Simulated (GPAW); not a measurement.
Records of electronic-structure calculations. Some values are withheld and marked by numbers in brackets.

```json
{"subject": "zinc-blende (ZnSe)₁₋ₓ(CdSe)ₓ at x = 0: the Se K absorption edge", "lattice_ang": [[0.0, 5.668, 5.668], [5.668, 0.0, 5.668], [5.668, 5.668, 0.0]], "atoms": [["Zn", 0.0, 0.0, 0.0], ["Se", 0.125, 0.125, 0.125], ["Zn", 0.0, 0.0, 0.5], ["Se", 0.125, 0.125, 0.625], ["Zn", 0.0, 0.5, 0.0], ["Se", 0.125, 0.625, 0.125], ["Zn", 0.0, 0.5, 0.5], ["Se", 0.125, 0.625, 0.625], ["Zn", 0.5, 0.0, 0.0], ["Se", 0.625, 0.125, 0.125], ["Zn", 0.5, 0.0, 0.5], ["Se", 0.625, 0.125, 0.625], ["Zn", 0.5, 0.5, 0.0], ["Se", 0.625, 0.625, 0.125], ["Zn", 0.5, 0.5, 0.5], ["Se", 0.625, 0.625, 0.625]], "method": "X-ray absorption from dipole matrix elements to empty bands, plane-wave PAW LDA (and 1 further level or step)", "program": "GPAW 26.7.0", "settings_of_one_run": "absorber element Se, edge K, core hole XCH, cutoff 400 eV, 3×3×3 k-mesh, smearing width 0.04 eV, charge keyword -1 e, hole distance 8.016 Å, k mesh spectrum 4×4×4, empty bands 186, core width tabulated 2.33 eV", "cost": "5 runs, 6.6 min in all on 4 MPI ranks of Intel Xeon 6975P-C (Granite Rapids), shared host (the runs of this entry)", "results": {"absorber_and_edge": "Se K, atom 2 of the ground-state input (counted from 1)", "surroundings": "[1]", "highest_intensity_below_24_ev": "6.8 eV above the zero, height 1.52"}}
```

Fill in the bracketed values.

[1] surroundings (zinc-blende (ZnSe)1-x(CdSe)x, x = 0): 4 Zn at 2.45 Å (tetrahedral). The Se K edge of atom 2, with 4 Zn at 2.45 Å (tetrahedral), has its highest intensity of the first 24 eV at 6.8 eV above the zero, 1.5 times the mean level of the first 20 eV (Gaussian full width 2.33 eV up to 4 eV, rising linearly to 3.5 eV at 25 eV).

[Logs are printed without paths, hosts, clocks, repeated set-up lines and the standing remarks that a program may print on its own settings, such as how far it seeks lower states.]

[Hosts, paths, dates, database ids (printed as entryN), source tags and the programs' standing remarks are cut or masked in the printed files.]

[Lists of maxima count a maximum above −3 eV only where it reaches 4 % of the highest in the window and stands out from its surroundings by 2 % of it (1.5 % where it reaches 55 %); shoulders and weaker maxima are passed over, and of the rest the first, up to two pre-edge ones and the few strongest are named.]
